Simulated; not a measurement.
# Calculated records

### Localised basis functions on generalised stacking fault on (111) (glide set) of a GaP-AlP solid solution (72 atoms)

The cell holds 72 atoms: 18 Al, 36 P and 18 Ga. Its edges and angles: a = 6.683 Å, b = 11.576 Å, c = 19.176 Å, α = 90.0°, β = 85.0°, γ = 90.0°. It derives from GaP and AlP. zinc-blende GaP (a = 5.4569 A), cell with z along [111], 1 x 3 x 2 periods; the third cell vector is tilted by 0.250 of 1/2[11-2] and lengthened by 0.2 A, so the cell holds one fault (glide set); displaced by a Gaussian of 0.01 A; 18 of 36 Ga sites given to Al at random (lattice constant by Vegard's rule between GaP and AlP). The structure's axis is c.

* method: Kohn-Sham DFT, PBE, PAW (set soft_2), plane waves (and 2 further levels or steps)
* program: unnamed code
* settings of one run: cutoff 420 eV, 2×1×1 k-mesh, Gaussian occupations, smearing width 0.025 eV
* cost: 6 runs, 4 min in all on 4 threads of Arm Neoverse V2, shared host (the runs of this entry)
* notes: The geometry was built by rule, was displaced at random and isn’t relaxed at this level: its force components are 0.37 eV/Å r.m.s. The host structure and its lattice constant were typed by rule, without a check against the phase diagram.
* free energy per atom: -1458.3950 eV/atom
* density: 3.209 g/cm³
* pressure: 2.571 GPa
* r.m.s. force component: 0.3706 eV/Å
* spacing of highest filled and lowest empty level: 0.622 eV
* wall time of the 3 DFT runs: 3.9 min

Against plane waves at 420 eV, the forces differ by 0.37 meV/Å (0.099 %) with support functions medium. At 72 atoms the fastest of the runs at a preset level, support functions low, takes roughly 2.0 times the time of plane waves (whose run also made extra analyses, so the like-for-like ratio is larger), in 12 SCF cycles against 9.

[Hosts, paths, dates, database ids (printed as entryN), source tags and the programs' standing remarks are cut or masked in the printed files.]
